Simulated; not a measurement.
# LiF (001) on Pd(100): work function and capacitance, part 2 of 5

Aim: how a film of LiF (001) changes the work function of Pd(100), and how thick it looks to a field.

Plane-wave DFT, PBE-D3(BJ), built-in PAW.

So far, work function, upper face (eV): step 2 (the bare metal) 5.03.

### 3. Film on the metal, relaxed, 6 atoms, units 1

System of this step: 1 unit of LiF (001) on Pd(100). The cell holds 6 atoms: 4 Pd, 1 Li and 1 F. Its edges and angles: a = 2.850 Å, b = 2.850 Å, c = 25.730 Å, α = 90.0°, β = 90.0°, γ = 90.0°. Regions: metal, 4 atoms (4 Pd); film, 2 atoms (1 Li and 1 F). Vacuum lies along c.

The structure is relaxed first, because levels and dipoles at a surface follow the positions of the outer atoms.

The input, input.yaml:

```yaml
crystal:
  lattice:
    - [2.84964033, 0.0, 0.0]
    - [0.0, 2.84964033, 0.0]
    - [0.0, 0.0, 25.7302648962]
  atoms:
    - { symbol: Pd, position: [0.5, 0.5, 0.3497826406] }
    - { symbol: Pd, position: [0.0, 0.0, 0.4232663367] }
    - { symbol: Pd, position: [0.5, 0.5, 0.4967500328] }
    - { symbol: Pd, position: [0.0, 0.0, 0.5702337289] }
    - { symbol: Li, position: [0.5, 0.5, 0.6502173594] }
    - { symbol: F, position: [0.0, 0.0, 0.6502173594] }
kpoints:
  mp_grid: { grid: [12, 12, 1] }
hamiltonian:
  xc: pbe
  dispersion: d3bj
scf:
  occupations: { method: fermi_dirac, width: 0.1 }
  convergence: { dr2_threshold: 1.0e-09 }
efield:
  axis: 3
  dipole_correction: true
  ramp_position: 0.97
  ramp_width: 0.06
relax:
  f_tol: 0.01
  max_steps: 90
  constraints: [{ sites: [0, 1] }]
output:
  write_potential: true
  write_density: true
  volumetric_format: npy
```

On the command line:

```sh
$ dft run input.yaml --threads 4 --pin off --max-ram 8192MiB --backend cpu --events-out ev --progress --plain --runs-dir out
```

Numbers of over 12 decimals in the logs are rounded to 6 here.

Log:

```text
[...]
Crystal: 6 atoms, lattice volume = 208.941 Å³
Basis set: ecut = 420 eV, 4113 PW (Γ), exchange–correlation on 40×40×360 points (8 copies of the dense FFT grid, shifted against one another)
Bands: 50, of which v1, the nominal top of the filled ones, is band 41 counted from 1 (40 counted from 0)
Symmetry: 8 space group operations
[...]
k-points: 28 of 144
[...]
SCF iter   1: F=—  HF=-28907.616015 eV  |F-HF|=—  |Δ(HF+E_count)|=         —  Δρ=6.01e-3  dr2=3.43e-1  ethr=1.77e-3  p=0.145 e·Å  D=1.25e-1 V/Å  ΔV_dip=-3.23 eV  dr2_dipole=6.49e-3  V_vac-E_F(+/−)=1.56/4.78 eV  ⟨swp⟩=8.4  Hψ=5928  notcnv=0  defer=14
[...]
SCF iter  14: F=-28907.608390 eV  HF=-28907.608390 eV  |F-HF|=1.88e-9  |Δ(HF+E_count)|=   1.62e-9  Δρ=4.26e-7  dr2=7.24e-10  ethr=1.22e-12  p=0.149 e·Å  D=1.29e-1 V/Å  ΔV_dip=-3.32 eV  dr2_dipole=2.92e-11  V_vac-E_F(+/−)=1.73/5.05 eV  ⟨swp⟩=8.0  Hψ=7823  notcnv=0
SCF 1 converged in 14 iterations: F = -28907.608390 eV  dr2 = 7.24e-10
[...]
relax step   1: F+E_penalty+E_count = -28907.60838997 eV  Δ(F+E_penalty+E_count) = +0.000e0 eV  max|allowed force component| = 3.050e0 eV/Å  Δτ_max = 0.0000 Å  (14 SCF iters, accepted)
[...]
SCF iter  14: F=-28907.927893 eV  HF=-28907.927893 eV  |F-HF|=1.83e-8  |Δ(HF+E_count)|=   1.42e-8  Δρ=3.95e-7  dr2=6.71e-10  ethr=1.22e-12  p=0.072 e·Å  D=6.26e-2 V/Å  ΔV_dip=-1.61 eV  dr2_dipole=1.22e-13  V_vac-E_F(+/−)=3.42/5.03 eV  ⟨swp⟩=8.0  Hψ=8013  notcnv=0
SCF 2 converged in 14 iterations: F = -28907.927893 eV  dr2 = 6.71e-10
relax step   2: F+E_penalty+E_count = -28907.92789296 eV  Δ(F+E_penalty+E_count) = -3.195e-1 eV  max|allowed force component| = 1.181e0 eV/Å  Δτ_max = 0.0948 Å  (14 SCF iters, accepted)
[...]
SCF iter  13: F=-28908.036348 eV  HF=-28908.036348 eV  |F-HF|=5.35e-10  |Δ(HF+E_count)|=   1.99e-9  Δρ=4.34e-7  dr2=7.35e-10  ethr=1.22e-12  p=0.037 e·Å  D=3.24e-2 V/Å  ΔV_dip=-0.83 eV  dr2_dipole=1.07e-11  V_vac-E_F(+/−)=4.19/5.03 eV  ⟨swp⟩=7.9  Hψ=7601  notcnv=0
SCF 3 converged in 13 iterations: F = -28908.036348 eV  dr2 = 7.35e-10
relax step   3: F+E_penalty+E_count = -28908.03634787 eV  Δ(F+E_penalty+E_count) = -1.085e-1 eV  max|allowed force component| = 3.177e-1 eV/Å  Δτ_max = 0.1235 Å  (13 SCF iters, accepted)
[...]
relax step   4: F+E_penalty+E_count = -28908.07376673 eV  Δ(F+E_penalty+E_count) = -3.742e-2 eV  max|allowed force component| = 7.729e-2 eV/Å  Δτ_max = 0.1939 Å  (13 SCF iters, accepted)
SCF iter   1: F=—  HF=-28908.085581 eV  |F-HF|=—  |Δ(HF+E_count)|=         —  Δρ=2.92e-3  dr2=1.15e-1  ethr=1.17e-3  p=0.038 e·Å  D=3.25e-2 V/Å  ΔV_dip=-0.84 eV  dr2_dipole=2.30e-2  V_vac-E_F(+/−)=4.18/5.02 eV  ⟨swp⟩=4.0  Hψ=3129  notcnv=0  defer=59
[...]
SCF iter  13: F=-28908.077311 eV  HF=-28908.077311 eV  |F-HF|=1.48e-9  |Δ(HF+E_count)|=   5.89e-9  Δρ=3.10e-7  dr2=4.39e-10  ethr=1.22e-12  p=0.039 e·Å  D=3.34e-2 V/Å  ΔV_dip=-0.86 eV  dr2_dipole=1.02e-12  V_vac-E_F(+/−)=4.17/5.03 eV  ⟨swp⟩=7.7  Hψ=7515  notcnv=0
SCF 5 converged in 13 iterations: F = -28908.077311 eV  dr2 = 4.39e-10
relax step   5: F+E_penalty+E_count = -28908.07731110 eV  Δ(F+E_penalty+E_count) = -3.544e-3 eV  max|allowed force component| = 9.155e-3 eV/Å  Δτ_max = 0.0895 Å  (13 SCF iters, accepted)
NSCF: frozen V_eff on 28 k-points
[...]
WARN: The output density's exchange-correlation potential varies sharply where the density is thin. Do not read a vacuum level from v_tot or v_xc, or from such a field of the output density. On a cell that repeats whose density bears no net charge and no dipole along the vacuum's axis use v_es (v_loc + v_h of the components); under efield.dipole_correction with no amplitude use v_es + v_field, which holds any externa [...]
SCF converged after 13 iterations
Free energy (F): -28908.077311 eV
[...]
Internal energy: -28907.817410 eV  (E = F + TS)
E sigma→0 (E₀):  -28907.947361 eV
Entropy (-TS):   -0.259901 eV (-43.317 meV/atom)
Fermi energy:    3.026641 eV
Dipole field:    D = 0.033426 V/Å  (p = 0.038596 e·Å, saw-weighted, corrected)
Work function:   Φ+ = 4.1700 eV   Φ− = 5.0300 eV
[...]
--- Forces (eV/Å), atoms counted from 1 ---
  atom   1  Pd    -0.00000000     0.00000000     0.23245669
  atom   2  Pd    -0.00000000     0.00000000    -0.23176987
  atom   3  Pd     0.00000000     0.00000000    -0.00726597
  atom   4  Pd     0.00000000     0.00000000    -0.00037697
  atom   5  Li    -0.00000000     0.00000000    -0.00220134
  atom   6  F      0.00000000     0.00000000     0.00915482
  max |Σ_I F_I| component: 2.64e-6 eV/Å
--- Band table (eV; the first three rows and the last of 28) ---
  k-point 0: bands = [... 37 lower, 2.3423, 2.3423, 2.6896, 2.7273, 2.9699, 3.0884, 3.0884, 4.6700, ... 5 higher]
  k-point 1: bands = [... 37 lower, 2.2168, 2.5053, 2.6209, 2.6250, 2.9242, 3.0860, 3.1311, 4.9637, ... 5 higher]
  k-point 2: bands = [... 37 lower, 2.1433, 2.2412, 2.4664, 2.5010, 2.9283, 3.1516, 3.5000, 5.6404, ... 5 higher]
  k-point 27: bands = [... 37 lower, 3.0149, 3.0424, 3.3408, 3.4334, 6.9700, 6.9700, 9.4508, 9.4508, ... 5 higher]
--- Relaxed structure (5 steps of the walk, 5 accepted, 0 SCFs on fresh bases) ---
  F+E_penalty+E_count = -28908.07731110 eV   max|allowed force component| = 9.155e-3 eV/Å
  atoms:
    - { symbol: Pd, position: [0.5, 0.5, 0.349783] }
    - { symbol: Pd, position: [0.0, 0.0, 0.4232663367] }
    - { symbol: Pd, position: [0.5, 0.5, 0.494497] }
    - { symbol: Pd, position: [0, 0.0, 0.566690] }
    - { symbol: Li, position: [0.5, 0.5, 0.661790] }
    - { symbol: F, position: [0, 0.0, 0.666612] }
```

It took 36 s on 4 threads of Intel Xeon at 2.70GHz, shared host; peak memory 0.67 GiB.

The steps of the relaxation:

```tsv
step	energy less that of the first step (eV)	largest force component (eV/Å)
1	0.0000	3.0500
2	-0.3195	1.1813
3	-0.4280	0.3177
4	-0.4654	0.0773
5	-0.4689	0.0092
```

The run keeps the 8 symmetry operations that it works with, so distortions that break them were not tested.

The atoms that moved most (Å):

```tsv
atom	dx	dy	dz	length
F6	0.000	0.000	0.422	0.422
Li5	0.000	0.000	0.298	0.298
Pd4	0.000	0.000	-0.091	0.091
Pd3	0.000	0.000	-0.058	0.058
```

Numbers from this step:

```yaml
energy_at_zero_smearing: -28907.9474 eV
work_function_upper_face: 4.170 eV
work_function_lower_face: 5.030 eV
dipole_along_the_normal: 0.03860 e·Å
step_between_the_vacuum_levels: -0.8600 eV
```

Running mean over 1.891 and then 2.015 Å of the planar mean; the ramp of the sawtooth is left out. Table of electron's electrostatic potential energy less the Fermi level by z:

```tsv
z (Å)	electron's electrostatic potential energy less the Fermi level (eV)
3.5	5.03
4.0	5.03
4.5	5.03
5.0	5.02
5.5	5.00
6.0	4.94
6.5	4.65
7.0	3.66
7.5	1.54
8.0	-1.31
8.5	-4.18
9.0	-6.41
9.5	-7.51
10.0	-7.86
10.5	-8.03
11.0	-8.22
11.5	-8.36
12.0	-8.40
12.5	-8.35
13.0	-8.25
13.5	-8.13
14.0	-7.89
14.5	-7.04
15.0	-5.41
15.5	-3.84
16.0	-2.79
16.5	-2.34
17.0	-2.28
17.5	-1.43
18.0	0.238
18.5	2.01
19.0	3.42
19.5	4.03
20.0	4.15
20.5	4.16
21.0	4.17
21.5	4.17
22.0	4.17
22.5	4.17
```

The relaxation took 5 steps and lowered the energy by 0.47 eV; the largest force on the free atoms ends at 0.0092 eV/Å.

The work function is now 4.17 eV, -0.86 eV from the bare metal.

### 4. Atoms held, 6 atoms, units 1, field 0.1 V/Å

A sawtooth potential applies the field, turning back in the middle of the vacuum. With the dipole correction the typed value is the field outside the slab. The induced dipole is small, so the SCF threshold is tight.

The input, input.yaml:

```yaml
crystal:
  lattice:
    - [2.84964033, 0.0, 0.0]
    - [0.0, 2.84964033, 0.0]
    - [0.0, 0.0, 25.7302648962]
  atoms:
    - { symbol: Pd, position: [0.5, 0.5, 0.3497826406] }
    - { symbol: Pd, position: [0.0, 0.0, 0.4232663367] }
    - { symbol: Pd, position: [0.5, 0.5, 0.4944965367] }
    - { symbol: Pd, position: [0.0, 0.0, 0.5666902045] }
    - { symbol: Li, position: [0.5, 0.5, 0.6617898361] }
    - { symbol: F, position: [0.0, 0.0, 0.6666117252] }
kpoints:
  mp_grid: { grid: [12, 12, 1] }
hamiltonian:
  xc: pbe
  dispersion: d3bj
scf:
  occupations: { method: fermi_dirac, width: 0.1 }
  convergence: { dr2_threshold: 1.0e-10 }
efield:
  axis: 3
  dipole_correction: true
  ramp_position: 0.9719
  ramp_width: 0.0634
  amplitude: 0.1
output:
  write_potential: true
  write_density: true
  volumetric_format: npy
```

Log:

```text
[...]
Crystal: 6 atoms, lattice volume = 208.941 Å³
Basis set: ecut = 420 eV, 4113 PW (Γ)
Bands: 50, of which v1, the nominal top of the filled ones, is band 41 counted from 1 (40 counted from 0)
Symmetry: 8 space group operations
[...]
k-points: 28 of 144
[...]
SCF iter   1: F=—  HF=-28914.953431 eV  |F-HF|=—  |Δ(HF+E_count)|=         —  Δρ=1.10e-1  dr2=6.33e1  ethr=3.10e-3  p=0.049 e·Å  D=4.22e-2 V/Å  ΔV_dip=-1.09 eV  dr2_dipole=9.04e0  V_vac-E_F(+/−)=3.38/2.12 eV  ⟨swp⟩=8.9  Hψ=6025  notcnv=0  defer=6
[...]
SCF iter  17: F=-28908.083314 eV  HF=-28908.083314 eV  |F-HF|=1.09e-10  |Δ(HF+E_count)|=  8.59e-10  Δρ=9.76e-8  dr2=4.37e-11  ethr=1.00e-12  p=0.083 e·Å  D=7.16e-2 V/Å  ΔV_dip=-1.84 eV  dr2_dipole=1.27e-11  V_vac-E_F(+/−)=4.87/4.37 eV  ⟨swp⟩=14.9  Hψ=5832  notcnv=0
SCF 1 converged in 17 iterations: F = -28908.083314 eV  dr2 = 4.37e-11
[...]
SCF converged after 17 iterations
Free energy (F): -28908.083314 eV
[...]
Internal energy: -28907.823308 eV  (E = F + TS)
E sigma→0 (E₀):  -28907.953311 eV
Entropy (-TS):   -0.260006 eV (-43.334 meV/atom)
Fermi energy:    2.990549 eV
Dipole field:    D = 0.071565 V/Å  (p = 0.082635 e·Å, saw-weighted, corrected)
Work function:   not extracted (applied field tilts the vacuum); planar V_es + V_field profile in the machine report
[...]
--- Band table (eV; the first three rows and the last of 28) ---
  k-point 0: bands = [... 37 lower, 2.3060, 2.3060, 2.6539, 2.6910, 2.9336, 3.0522, 3.0522, 4.6289, ... 5 higher]
  k-point 1: bands = [... 37 lower, 2.1790, 2.4690, 2.5860, 2.5887, 2.8880, 3.0493, 3.0949, 4.9227, ... 5 higher]
  k-point 2: bands = [... 37 lower, 2.1057, 2.2056, 2.4301, 2.4647, 2.8921, 3.1154, 3.4631, 5.5987, ... 5 higher]
  k-point 27: bands = [... 37 lower, 2.9787, 3.0065, 3.3045, 3.3969, 6.9342, 6.9342, 9.4149, 9.4149, ... 5 higher]
```

Elapsed: 13 s, on 4 threads; peak memory 0.7 GiB.

The column dr2 measures how far the density is from self-consistency, as an energy; F and HF (Harris–Foulkes) agree once it is small.

This step gave:

| Quantity | Value |
| --- | --- |
| energy at zero smearing | -28907.9533 eV |
| dipole along the normal | 0.08264 e·Å |

The dipole is 0.0826 e·Å.

### 5. Atoms held, 6 atoms, units 1, field -0.1 V/Å

Edit input.yaml of step 4 so:

```diff
@@ -25,3 +25,3 @@
   ramp_width: 0.0634
-  amplitude: 0.1
+  amplitude: -0.1
 output:
```

Log:

```text
[...]
Crystal: 6 atoms, lattice volume = 208.941 Å³
Basis set: ecut = 420 eV, 4113 PW (Γ)
Bands: 50, of which v1, the nominal top of the filled ones, is band 41 counted from 1 (40 counted from 0)
Symmetry: 8 space group operations
[...]
k-points: 28 of 144
[...]
SCF iter   1: F=—  HF=-28914.918004 eV  |F-HF|=—  |Δ(HF+E_count)|=         —  Δρ=1.10e-1  dr2=6.64e1  ethr=3.10e-3  p=-0.049 e·Å  D=-4.22e-2 V/Å  ΔV_dip=1.09 eV  dr2_dipole=1.08e1  V_vac-E_F(+/−)=2.18/3.46 eV  ⟨swp⟩=8.9  Hψ=6040  notcnv=0  defer=6
[...]
SCF iter  17: F=-28908.075593 eV  HF=-28908.075593 eV  |F-HF|=5.46e-11  |Δ(HF+E_count)|=   1.63e-9  Δρ=9.79e-8  dr2=3.18e-11  ethr=1.00e-12  p=-0.005 e·Å  D=-4.68e-3 V/Å  ΔV_dip=0.12 eV  dr2_dipole=5.77e-12  V_vac-E_F(+/−)=3.40/5.64 eV  ⟨swp⟩=15.2  Hψ=5660  notcnv=0
SCF 1 converged in 17 iterations: F = -28908.075593 eV  dr2 = 3.18e-11
[...]
SCF converged after 17 iterations
Free energy (F): -28908.075593 eV
[...]
Internal energy: -28907.815790 eV  (E = F + TS)
E sigma→0 (E₀):  -28907.945692 eV
Entropy (-TS):   -0.259803 eV (-43.300 meV/atom)
Fermi energy:    3.067951 eV
Dipole field:    D = -0.004684 V/Å  (p = -0.005408 e·Å, saw-weighted, corrected)
Work function:   not extracted (applied field tilts the vacuum); planar V_es + V_field profile in the machine report
[...]
--- Band table (eV; the first three rows and the last of 28) ---
  k-point 0: bands = [... 37 lower, 2.3838, 2.3838, 2.7303, 2.7688, 3.0113, 3.1298, 3.1298, 4.7142, ... 5 higher]
  k-point 1: bands = [... 37 lower, 2.2598, 2.5469, 2.6610, 2.6665, 2.9656, 3.1277, 3.1725, 5.0074, ... 5 higher]
  k-point 2: bands = [... 37 lower, 2.1859, 2.2820, 2.5079, 2.5425, 2.9697, 3.1930, 3.5420, 5.6838, ... 5 higher]
  k-point 27: bands = [... 37 lower, 3.0563, 3.0836, 3.3822, 3.4751, 7.0110, 7.0110, 9.4920, 9.4920, ... 5 higher]
```

Wall time 13 s (4 threads); peak memory 0.71 GiB; 50 s of CPU time.

Numbers from this step:

| Quantity | Value |
| --- | --- |
| energy at zero smearing | -28907.9457 eV |
| dipole along the normal | -0.005408 e·Å |

The dipole is -0.00541 e·Å.

### 6. Response with the atoms held, 6 atoms, units 1

This step: plane-wave DFT, PBE-D3(BJ), built-in PAW; a film on a metal in a field, atoms held.

The two fields give this film's response with the atoms held: the electronic part.

This step gave:

```yaml
equivalent_conductor_thickness_p_eps_0ae: 9.810 Å
distance_between_the_outer_atoms: 8.152 Å
vacuum_equivalent_thickness: -0.1313 Å
film_thickness: 2.571 Å
```

Local field over the applied field, running mean. From the potentials at -0.1 and 0.1 V/Å; running mean over 1.891 and then 2.015 Å. Table of local field over applied field by z:

```tsv
z (Å)	local field over applied field
4.5	0.995
5.0	0.987
5.5	0.968
6.0	0.925
6.5	0.837
7.0	0.696
7.5	0.513
8.0	0.317
8.5	0.155
9.0	0.0516
9.5	0.00554
10.0	-0.00278
10.5	0.00194
11.0	0.00410
11.5	0.00344
12.0	0.00157
12.5	3.2e-4
13.0	-5.8e-4
13.5	-8.0e-5
14.0	0.0133
14.5	0.0514
15.0	0.112
15.5	0.188
16.0	0.257
16.5	0.316
17.0	0.385
17.5	0.481
18.0	0.609
18.5	0.747
19.0	0.863
19.5	0.939
20.0	0.977
20.5	0.992
21.0	0.997
21.5	0.999
```

The induced electron density oscillates, so the rows of the table below give means over windows of 0.5 Å about each position, cut where the curve ends. Its maxima inside the range that stand out by 2 % of the span (Å: e/Å³ per V/Å): 8.00: 0.00427, 9.01: 3.3e-4, 9.58: -1.4e-4, 10.58: 3.0e-4, 11.15: 2.6e-4, 13.29: 2.1e-4, 14.29: 5.8e-4, 14.87: 3.4e-4, 16.44: 0.00160, 17.15: 6.0e-5. Its minima: 8.72: -4.9e-4, 9.29: -3.7e-4, 10.01: -3.5e-4, 10.86: -1.6e-4, 12.44: -1.1e-4, 13.87: -2.1e-4, 14.58: -6.8e-4, 15.44: -0.00329, 17.01: -8.4e-4, 17.87: -0.00363.

Electrons, planar mean, per unit field. The induced electron density by z; means over each step:

```tsv
z (Å)	induced electron density (e/Å³ per V/Å)
4.5	1.8e-5
5.0	4.9e-5
5.5	1.3e-4
6.0	3.3e-4
6.5	8.0e-4
7.0	0.00177
7.5	0.00330
8.0	0.00399
8.5	1.0e-3
9.0	-1.0e-5
9.5	-2.3e-4
10.0	-2.9e-4
10.5	9.5e-5
11.0	5.2e-5
11.5	6.6e-5
12.0	2.2e-5
12.5	-8.1e-5
13.0	1.2e-5
13.5	7.4e-5
14.0	5.2e-5
14.5	-1.1e-4
15.0	-9.4e-4
15.5	-0.00284
16.0	-4.5e-4
16.5	0.00127
17.0	-2.5e-4
17.5	-0.00187
18.0	-0.00322
18.5	-0.00172
19.0	-6.8e-4
19.5	-2.4e-4
20.0	-8.2e-5
20.5	-2.7e-5
21.0	-8.9e-6
21.5	-3.1e-6
```

By hand: between -0.1 and 0.1 V/Å the dipole changes by 0.08804 e·Å, a slope of 0.4402 e·Å²/V. A perfect conductor of thickness t has p = ε₀AEt, so t = 180.95 × 0.4402 / 8.120 = 9.81 Å (e/ε₀ = 180.95 V·Å, A in Å²).

From the metal's top layer to the film's top atom it is 2.6 Å, gap included. Seen from far outside, the potential is that of a bare conductor whose surface lies 0.13 Å over the top atom: the vacuum-equivalent thickness, -0.13 Å.

(Continued in part 3 of 5.)

[Logs are printed without paths, hosts, clocks, repeated set-up lines and the standing remarks that a program may print on its own settings, such as how far it seeks lower states.]

[Hosts, paths, dates, database ids (printed as entryN), source tags and the programs' standing remarks are cut or masked in the printed files.]

[Maps of the electrostatic potential energy from the program leave out the sawtooth potential of an applied field or a dipole correction, so their vacuum need not be flat; planar profiles and work functions include it.]
